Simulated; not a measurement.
# Simulated STM of SO2 on Al(111), bridge site, part 2 of 3

Aim: Tersoff-Hamann images and vacuum spectra of SO2 on Al(111), bridge site.

Plane-wave DFT, PBE-D3(BJ), built-in PAW (the session's first sound run).

So far, work function, upper face (eV): step 2 (relaxing the slab) 5.21.

## (3) Images and spectra

This step: plane-wave DFT, PBE-D3(BJ), built-in PAW; Tersoff-Hamann images.

In the Tersoff-Hamann model the current follows the density of the states between the Fermi level and the bias, at the tip's place. That density is a faint tail, so the mesh is dense, empty bands are added and converged tightly, and narrow windows give the spectrum.

input.yaml reads:

```yaml
crystal:
  lattice:
    - [8.5913473914, 0.0, 0.0]
    - [4.2956736957, 7.4403250937, 0.0]
    - [0.0, 0.0, 23.8670731804]
  atoms:
    - { symbol: Al, position: [0.11111111, 0.11111111, 0.3561391854] }
    - { symbol: Al, position: [0.11111111, 0.44444444, 0.3561391854] }
    - { symbol: Al, position: [0.11111111, 0.77777778, 0.3561391854] }
    - { symbol: Al, position: [0.44444444, 0.11111111, 0.3561391854] }
    - { symbol: Al, position: [0.44444444, 0.44444444, 0.3561391854] }
    - { symbol: Al, position: [0.44444444, 0.77777778, 0.3561391854] }
    - { symbol: Al, position: [0.77777778, 0.11111111, 0.3561391854] }
    - { symbol: Al, position: [0.77777778, 0.44444444, 0.3561391854] }
    - { symbol: Al, position: [0.77777778, 0.77777778, 0.3561391854] }
    - { symbol: Al, position: [0.2185335174, 0.2233899771, 0.4557583822] }
    - { symbol: Al, position: [0.221580394, 0.555815138, 0.4505877495] }
    - { symbol: Al, position: [0.2214582112, 0.8904300907, 0.4553032336] }
    - { symbol: Al, position: [0.5559410324, 0.2214602557, 0.4508690596] }
    - { symbol: Al, position: [0.5559434362, 0.5558188395, 0.4505879349] }
    - { symbol: Al, position: [0.5579645657, 0.8883505359, 0.4501614566] }
    - { symbol: Al, position: [0.8914144901, 0.2234039825, 0.4557570679] }
    - { symbol: Al, position: [0.8877810641, 0.557783843, 0.4508396228] }
    - { symbol: Al, position: [0.8870267537, 0.8883500698, 0.4501604641] }
    - { symbol: Al, position: [-0.0157858509, -0.0123252458, 0.5479029827] }
    - { symbol: Al, position: [-0.0135307008, 0.36042215, 0.5526982309] }
    - { symbol: Al, position: [0.0032761459, 0.6648576181, 0.5459225913] }
    - { symbol: Al, position: [0.3614538912, -0.0123249163, 0.5479145858] }
    - { symbol: Al, position: [0.3353578115, 0.334675586, 0.5460718411] }
    - { symbol: Al, position: [0.3360358724, 0.6612820929, 0.5457642316] }
    - { symbol: Al, position: [0.6656994513, 0.0019507918, 0.5465868018] }
    - { symbol: Al, position: [0.6633163755, 0.3346807169, 0.546073103] }
    - { symbol: Al, position: [0.6652173385, 0.6648654155, 0.5459210379] }
    - { symbol: S, position: [0.1410138053, 0.051261872, 0.6212266424] }
    - { symbol: O, position: [0.1798067474, 0.9736287523, 0.6780891732] }
    - { symbol: O, position: [1.0333156068, 0.2666593198, 0.6236673335] }
kpoints:
  mp_grid: { grid: [12, 12, 1] }
hamiltonian:
  xc: pbe
  dispersion: d3bj
scf:
  occupations: { method: fermi_dirac, width: 0.05 }
  convergence: { dr2_threshold: 1.0e-09 }
  n_extra_bands: 54
efield:
  axis: 3
  dipole_correction: true
  ramp_position: 0.97
  ramp_width: 0.06
output:
  band_densities:
    - { e_range: [-0.1, 0] }
    - { e_range: [-0.5, 0] }
    - { e_range: [-1.0, 0] }
    - { e_range: [0, 0.1] }
    - { e_range: [0, 0.5] }
    - { e_range: [0, 1.0] }
    - { e_range: [-2.0, -1.8] }
    - { e_range: [-1.8, -1.6] }
    - { e_range: [-1.6, -1.4] }
    - { e_range: [-1.4, -1.2] }
    - { e_range: [-1.2, -1.0] }
    - { e_range: [-1.0, -0.8] }
    - { e_range: [-0.8, -0.6] }
    - { e_range: [-0.6, -0.4] }
    - { e_range: [-0.4, -0.2] }
    - { e_range: [-0.2, 0.0] }
    - { e_range: [0.0, 0.2] }
    - { e_range: [0.2, 0.4] }
    - { e_range: [0.4, 0.6] }
    - { e_range: [0.6, 0.8] }
    - { e_range: [0.8, 1.0] }
    - { e_range: [1.0, 1.2] }
    - { e_range: [1.2, 1.4] }
    - { e_range: [1.4, 1.6] }
    - { e_range: [1.6, 1.8] }
    - { e_range: [1.8, 2.0] }
  band_residual_tolerance: 0.0001
  dos: { projected: true, e_range: [-5, 4] }
  write_potential: true
  write_density: true
  volumetric_format: npy
```

Run with:

```sh
> dft run input.yaml --threads 4 --pin off --max-ram 6144MiB --backend cpu --events-out ev --progress --plain --runs-dir out
```

Numbers of over 12 decimals in the logs are rounded to 6 here.

Output:

```text
[...]
Crystal: 30 atoms, lattice volume = 1525.641 Å³
Basis set: ecut = 420 eV, 29773 PW (Γ)
Bands: 104, of which v1, the nominal top of the filled ones, is band 50 counted from 1 (49 counted from 0)
Symmetry: 1 space group operations
[...]
k-points: 74 of 144 (time reversal used)
[...]
SCF iter   1: F=—  HF=-16548.787195 eV  |F-HF|=—  |Δ(HF+E_count)|=         —  Δρ=2.08e-3  dr2=4.11e-1  ethr=1.77e-3  p=-0.401 e·Å  D=-4.75e-2 V/Å  ΔV_dip=1.13 eV  dr2_dipole=3.22e-2  V_vac-E_F(+/−)=5.12/3.98 eV  ⟨swp⟩=7.5  Hψ=40602  notcnv=0  defer=2317
[...]
SCF iter   9: F=-16548.747976 eV  HF=-16548.747976 eV  |F-HF|=4.58e-10  |Δ(HF+E_count)|=   6.66e-9  Δρ=1.44e-7  dr2=3.37e-10  ethr=1.01e-12  p=-0.447 e·Å  D=-5.30e-2 V/Å  ΔV_dip=1.27 eV  dr2_dipole=3.66e-12  V_vac-E_F(+/−)=5.23/3.96 eV  ⟨swp⟩=37.6  Hψ=76180  notcnv=0
SCF 1 converged in 9 iterations: F = -16548.747976 eV  dr2 = 3.37e-10
[...]
WARN: The input density's exchange-correlation potential varies sharply where the density is thin. Do not read a vacuum level from v_tot or v_xc, or from such a field of the output density. On a cell that repeats whose density bears no net charge and no dipole along the vacuum's axis use v_es (v_loc + v_h of the components); under efield.dipole_correction with no amplitude use v_es + v_field, which holds any external [...]
SCF converged after 9 iterations
the last check of whether an eigenvalue changes by more than its tolerance under the output density was not made (no_room)
Free energy (F): -16548.747976 eV
[...]
Internal energy: -16548.655854 eV  (E = F + TS)
E sigma→0 (E₀):  -16548.701915 eV
Entropy (-TS):   -0.092122 eV (-3.071 meV/atom)
Fermi energy:    -0.616797 eV
Dipole field:    D = -0.053028 V/Å  (p = -0.447092 e·Å, saw-weighted, corrected)
Work function:   Φ+ = 5.2291 eV   Φ− = 3.9635 eV
[...]
--- Band table (eV; the first three rows and the last of 74) ---
  k-point 0: bands = [... 46 lower, -1.2532, -1.2385, -1.1135, -0.9273, -0.7973, -0.7770, -0.7646, -0.5702, ... 50 higher]
  k-point 1: bands = [... 46 lower, -1.2467, -1.0939, -1.0730, -0.9051, -0.6870, -0.6147, -0.4568, -0.2798, ... 50 higher]
  k-point 2: bands = [... 46 lower, -1.2488, -1.0063, -0.7909, -0.7488, -0.5774, -0.3973, -0.3293, -0.0655, ... 50 higher]
  k-point 73: bands = [... 46 lower, -1.1595, -1.0659, -0.8783, -0.7187, -0.4556, -0.3503, 0.4431, 0.5423, ... 50 higher]
--- Band densities, each state counted as filled ---
  window                                       electrons  max residual (eV)  cut levels
  e_range: [-0.1, 0]                            0.888889             6.8e-6           0
  e_range: [-0.5, 0]                            5.583333             6.8e-6           0
  e_range: [-1, 0]                             11.430556             6.8e-6           0
  e_range: [0, 0.1]                             1.138889             2.6e-5           0
  e_range: [0, 0.5]                             6.083333             4.8e-5           0
  e_range: [0, 1]                              12.222222             4.8e-5           0
  e_range: [-2, -1.8]                           2.763889             2.7e-6           0
  e_range: [-1.8, -1.6]                         2.027778             2.6e-6           0
  e_range: [-1.6, -1.4]                         2.361111             2.7e-6           0
  e_range: [-1.4, -1.2]                         1.916667             2.6e-6           0
  e_range: [-1.2, -1]                           2.833333             2.5e-6           0
  e_range: [-1, -0.8]                           2.333333             2.5e-6           0
  e_range: [-0.8, -0.6]                         2.111111             2.6e-6           0
  e_range: [-0.6, -0.4]                         2.388889             2.7e-6           0
  e_range: [-0.4, -0.2]                         2.777778             3.5e-6           0
  e_range: [-0.2, 0]                            1.819444             6.8e-6           0
  e_range: [0, 0.2]                             2.583333             4.8e-5           0
  e_range: [0.2, 0.4]                           2.208333             4.5e-5           0
  e_range: [0.4, 0.6]                           2.625000             4.2e-5           0
  e_range: [0.6, 0.8]                           2.472222             3.5e-5           0
  e_range: [0.8, 1]                             2.333333             3.5e-5           0
  e_range: [1, 1.2]                             3.138889             3.5e-5           0
  e_range: [1.2, 1.4]                           2.916667             3.3e-5           0
  e_range: [1.4, 1.6]                           2.944444             3.5e-5           0
  e_range: [1.6, 1.8]                           3.611111             3.5e-5           0
  e_range: [1.8, 2]                             2.902778             3.5e-5           0
```

It took 12 min on 4 threads of Arm Neoverse V1, shared host; peak memory 5.4 GiB; 43 min of CPU time.

Numbers from this step:

```yaml
energy_at_zero_smearing: -16548.7019 eV
work_function_upper_face: 5.229 eV
work_function_lower_face: 3.963 eV
dipole_along_the_normal: -0.4471 e·Å
decay_constant_at_minus_0p1_v: 1.292 Å⁻¹
decay_constant_at_minus_0p5_v: 1.331 Å⁻¹
decay_constant_at_minus_1_v: 1.361 Å⁻¹
decay_constant_at_plus_0p1_v: 1.286 Å⁻¹
decay_constant_at_plus_0p5_v: 1.215 Å⁻¹
decay_constant_at_plus_1_v: 1.167 Å⁻¹
step_between_the_vacuum_levels: 1.266 eV
```

Tip height over the top atom over a1 and a2. Constant current at the density 5.992e-09 e/Å^3, sample bias +0.1 V.

Ten even steps from '_' (2.88 Å) to '@' (4.65 Å), each cell a mean:
```
%%@@@@@@@@@@@@@@@@@@@@%%%%##**++==----::....::::--==++**##%%
%%%%%%@@@@@@@@@@@@@@@@%%%%####**++==--::......::::--==++**##
####%%%%@@@@@@@@@@@@@@%%%%####**++==--::::......::----==++**
****####%%%%%%%%%%%%%%%%%%####**++====--::........::::--==++
++++**######%%%%%%%%%%######****++====--::....____....::--==
--==++++****##############****++++==--::::..__________..::::
::----====++++************++++++====--::....______________..
....::::--======++++++++++======----::::..__________________
____......::::------------------::::......__________________
__________......::::::::::::::::......______________________
________________..................__________________________
........________________________________________............
::::::........______________________________........::::::::
--------::::::....________________________....::::::--------
++++========----::::..__________________....::::----======++
********++++++====--::....______________..::::--====++++++**
##########******++====--::....________....::--====++******##
%%%%%%%%%%%%####****++==--::::..______....::--==++++**######
%%%%%%@@%%%%%%%%####**++++==--::....__....::--==++****####%%
%%@@@@@@@@@@@@@@%%%%##****++==--::........::--==++****##%%%%
@@@@@@@@@@@@@@@@@@%%%%####**++==--::......::::--==++**##%%%%
%%@@@@@@@@@@@@@@@@@@%%%%##****++==--::......::--==++**####%%
```
Columns: a1 from 0 to 0.967; rows upwards: a2 from 0 to 0.967.

Tip height over the top atom over a1 and a2. Constant current at the density 5.452e-06 e/Å^3, sample bias +1 V.

Values in Å, 12 rows by 16 columns, each cell a mean:
```
2.89 3.07 3.17 3.20 3.16 3.04 2.85 2.59 2.30 2.09 1.99 1.97 2.01 2.12 2.35 2.63
2.63 2.84 2.99 3.06 3.07 3.00 2.86 2.65 2.38 2.14 2.00 1.94 1.94 1.99 2.13 2.35
2.25 2.46 2.64 2.75 2.80 2.79 2.70 2.55 2.34 2.14 1.99 1.91 1.88 1.89 1.95 2.06
1.98 2.10 2.24 2.35 2.43 2.45 2.41 2.33 2.19 2.06 1.95 1.88 1.84 1.82 1.84 1.89
1.81 1.87 1.93 2.00 2.05 2.08 2.08 2.06 2.00 1.94 1.87 1.82 1.78 1.75 1.75 1.77
1.71 1.75 1.80 1.84 1.88 1.90 1.91 1.91 1.89 1.86 1.82 1.77 1.73 1.70 1.69 1.69
1.67 1.69 1.73 1.79 1.83 1.85 1.86 1.86 1.86 1.85 1.82 1.78 1.72 1.68 1.67 1.67
1.70 1.72 1.76 1.81 1.85 1.87 1.87 1.87 1.87 1.87 1.86 1.84 1.81 1.77 1.73 1.70
2.13 2.14 2.12 2.07 2.01 1.97 1.93 1.92 1.91 1.91 1.92 1.94 1.97 2.02 2.08 2.11
2.70 2.72 2.68 2.57 2.40 2.22 2.08 1.99 1.95 1.94 1.96 2.00 2.09 2.25 2.43 2.59
2.97 3.05 3.05 2.98 2.84 2.63 2.38 2.16 2.03 1.98 1.98 2.02 2.13 2.33 2.58 2.81
3.02 3.14 3.19 3.17 3.08 2.91 2.67 2.39 2.15 2.02 1.98 2.00 2.08 2.27 2.54 2.81
```
Columns: a1 from 0 to 0.967; rows upwards: a2 from 0 to 0.967.

Tip height over the top atom over a1 and a2. Constant current at the density 3.651e-09 e/Å^3, sample bias -0.1 V.

Ten even steps from '0' (3.06 Å) to '9' (4.65 Å), each cell a mean:
```
889999999988776543210011234567
788999999998876543211001234566
678889999988876553211000123456
567788888888776654321000011234
456677788887776554321000001123
334556677777665543321000000012
123345556666555443221000000001
011233444455444332211000000000
000112223333333222110000000000
000001111222222211100000000000
000000001111111111000000000000
111000000000000000000000111111
221111100000000000000011112222
333222111000000000000111223333
544443322110000000001122334444
666555443221100000001123344556
777776655432110000001123455667
888887776544321000001123456677
888888887665432100001123456778
899999988776543211000123456778
899999999887654321100123456778
899999999988765432100112345678
```
Columns: a1 from 0 to 0.967; rows upwards: a2 from 0 to 0.967.

Tip height over the top atom over a1 and a2. Constant current at the density 2.513e-08 e/Å^3, sample bias -1 V.

Ten even steps from '_' (3.04 Å) to '@' (4.57 Å), each cell a mean:
```
%%@@@@@@@@@@@@@@@@@@@@@@%%%%##**++==--::::..::--==++**####%%
%%%%@@@@@@@@@@@@@@@@@@@@%%%%##****++==--::....::--==++**####
##%%%%%%@@@@@@@@@@@@@@%%%%%%####**++==--::......::--==++**##
**####%%%%%%%%%%%%%%%%%%%%####****++==--::........::--==++**
++****########################****++==--::..........::--====
====++**************************++====--::....______....::--
::--====++++++++++++++++++++++++====----::....________....::
..::::----======================------::::....____________..
........::::::::::::::::::::::::::::::........______________
____........................................________________
..........________________________________..................
..............____________________________..................
::::::::::........______________________........::::::::::::
----------::::::......________________......::::::----------
==============----::::....____________....::::----==========
******++++++++====----::....__________..::::--====++++++++**
##########******++++==----::....____....::----==++++******##
%%%%%%%%%%%%######****++==--::..........::--====++****######
%%%%%%%%%%%%%%%%%%####**++==--::::......::--==++++**####%%%%
@@@@@@@@@@@@@@@@%%%%%%##**++++==--::....::::--==++**####%%%%
@@@@@@@@@@@@@@@@@@@@%%%%##**++==--::::..::::--==++**####%%%%
@@@@@@@@@@@@@@@@@@@@@@%%%%##**++==--::::..::--==++****##%%%%
```
Columns: a1 from 0 to 0.967; rows upwards: a2 from 0 to 0.967.

Density over a1 and a2. Constant height 4 Å over the top atom, sample bias -1 V.

Values in units of 1e-7 e/Å³, 12 rows by 16 columns, each cell a mean:
```
0.8 1.0 1.2 1.2 1.1 1.0 0.7 0.5 0.3 0.1 0.1 0.1 0.1 0.2 0.3 0.5
0.5 0.7 0.8 0.9 0.9 0.8 0.7 0.5 0.3 0.2 0.1 0.1 0.1 0.1 0.2 0.3
0.2 0.3 0.4 0.5 0.5 0.5 0.4 0.4 0.3 0.2 0.1 0.1 0.0 0.0 0.1 0.1
0.1 0.1 0.2 0.2 0.2 0.2 0.2 0.2 0.2 0.1 0.1 0.1 0.0 0.0 0.0 0.1
0.0 0.1 0.1 0.1 0.1 0.1 0.1 0.1 0.1 0.1 0.1 0.0 0.0 0.0 0.0 0.0
0.0 0.0 0.0 0.0 0.0 0.0 0.0 0.0 0.0 0.0 0.0 0.0 0.0 0.0 0.0 0.0
0.1 0.0 0.0 0.0 0.0 0.0 0.0 0.0 0.0 0.0 0.0 0.0 0.0 0.0 0.1 0.1
0.1 0.1 0.1 0.1 0.1 0.0 0.0 0.0 0.0 0.0 0.0 0.1 0.1 0.1 0.1 0.1
0.3 0.3 0.2 0.2 0.1 0.1 0.1 0.0 0.0 0.0 0.0 0.1 0.1 0.2 0.2 0.2
0.5 0.5 0.5 0.4 0.3 0.2 0.1 0.1 0.0 0.0 0.1 0.1 0.2 0.2 0.4 0.5
0.9 1.0 1.0 0.9 0.7 0.5 0.3 0.2 0.1 0.1 0.1 0.1 0.2 0.3 0.5 0.7
1.0 1.2 1.3 1.2 1.1 0.8 0.6 0.3 0.2 0.1 0.1 0.1 0.1 0.2 0.4 0.7
```
Columns: a1 from 0 to 0.967; rows upwards: a2 from 0 to 0.967.

Local density of states 4 A over the top atom against energy, zero at the Fermi level; values in e/(Å³ eV):

```csv
energy (eV),mean over the cell,over O (atom 29),over S (atom 28),over Al (atom 19)
-1.90,1.8e-8,7.3e-8,8.4e-8,7.7e-8
-1.70,1.2e-8,4.4e-8,4.7e-8,4.8e-8
-1.50,1.8e-8,7.1e-8,5.8e-8,8.0e-8
-1.30,2.3e-8,8.5e-8,3.9e-8,1.0e-7
-1.10,1.9e-8,7.7e-8,1.1e-7,7.4e-8
-0.90,1.8e-8,7.0e-8,1.0e-7,6.5e-8
-0.70,1.7e-8,6.2e-8,6.7e-8,6.5e-8
-0.50,2.0e-8,7.8e-8,9.4e-8,7.5e-8
-0.30,4.0e-8,1.6e-7,2.2e-7,1.5e-7
-0.10,3.0e-8,1.2e-7,1.8e-7,9.9e-8
-0.05,3.7e-8,1.4e-7,2.3e-7,1.2e-7
0.05,6.0e-8,2.4e-7,3.8e-7,2.0e-7
0.10,6.9e-8,2.7e-7,4.3e-7,2.3e-7
0.30,7.1e-8,2.6e-7,3.8e-7,2.3e-7
0.50,2.7e-7,8.2e-7,1.2e-6,6.9e-7
0.70,1.9e-7,5.5e-7,7.8e-7,4.8e-7
0.90,1.5e-7,4.1e-7,5.6e-7,3.5e-7
1.10,2.6e-7,5.4e-7,6.5e-7,4.5e-7
1.30,2.6e-7,4.2e-7,4.6e-7,3.7e-7
1.50,2.7e-7,5.7e-7,7.6e-7,4.9e-7
1.70,3.7e-7,8.9e-7,1.2e-6,7.6e-7
1.90,3.0e-7,8.2e-7,1.2e-6,6.8e-7
```

States from 0 to 1 eV. The planar mean of the window's density by height over the top atom:

```csv
height over the top atom (Å),planar mean of the window's density (e/Å³)
1.50,6.4e-5
1.75,3.4e-5
2.00,1.8e-5
2.25,1.0e-5
2.50,5.5e-6
2.75,3.0e-6
3.00,1.6e-6
3.25,8.9e-7
3.50,4.9e-7
3.75,2.7e-7
4.00,1.5e-7
4.25,8.4e-8
4.50,4.7e-8
4.75,2.7e-8
5.00,1.6e-8
5.25,9.3e-9
5.50,5.8e-9
5.75,3.9e-9
6.00,3.0e-9
6.25,2.6e-9
6.50,2.7e-9
```

Projected DOS per atom over height of the atomic layer and energy from the Fermi level. Layers: Al9 Al9 Al9 SO O from below.

Ten even steps from '_' (0.09 states/eV) to '@' (1.81 states/eV), each cell a mean:
```
::::::..__
::::::..__
::::::..__
::..::____
::....____
::::::____
::::::____
::..::____
::....____
::....____
::....____
::....____
......__..
......__::
::..::__::
......__..
......____
........**
......::@@
......==%%
......--==
......--..
```
Columns: height of the atomic layer (Å) from 8.5 to 16.2 (not evenly spaced); rows upwards: energy from the Fermi level (eV) from -4.97 to 3.92.

(Part 2 of 3 ends here.)

[Logs are printed without paths, hosts, clocks, repeated set-up lines and the standing remarks that a program may print on its own settings, such as how far it seeks lower states.]

[Hosts, paths, dates, database ids (printed as entryN), source tags and the programs' standing remarks are cut or masked in the printed files.]
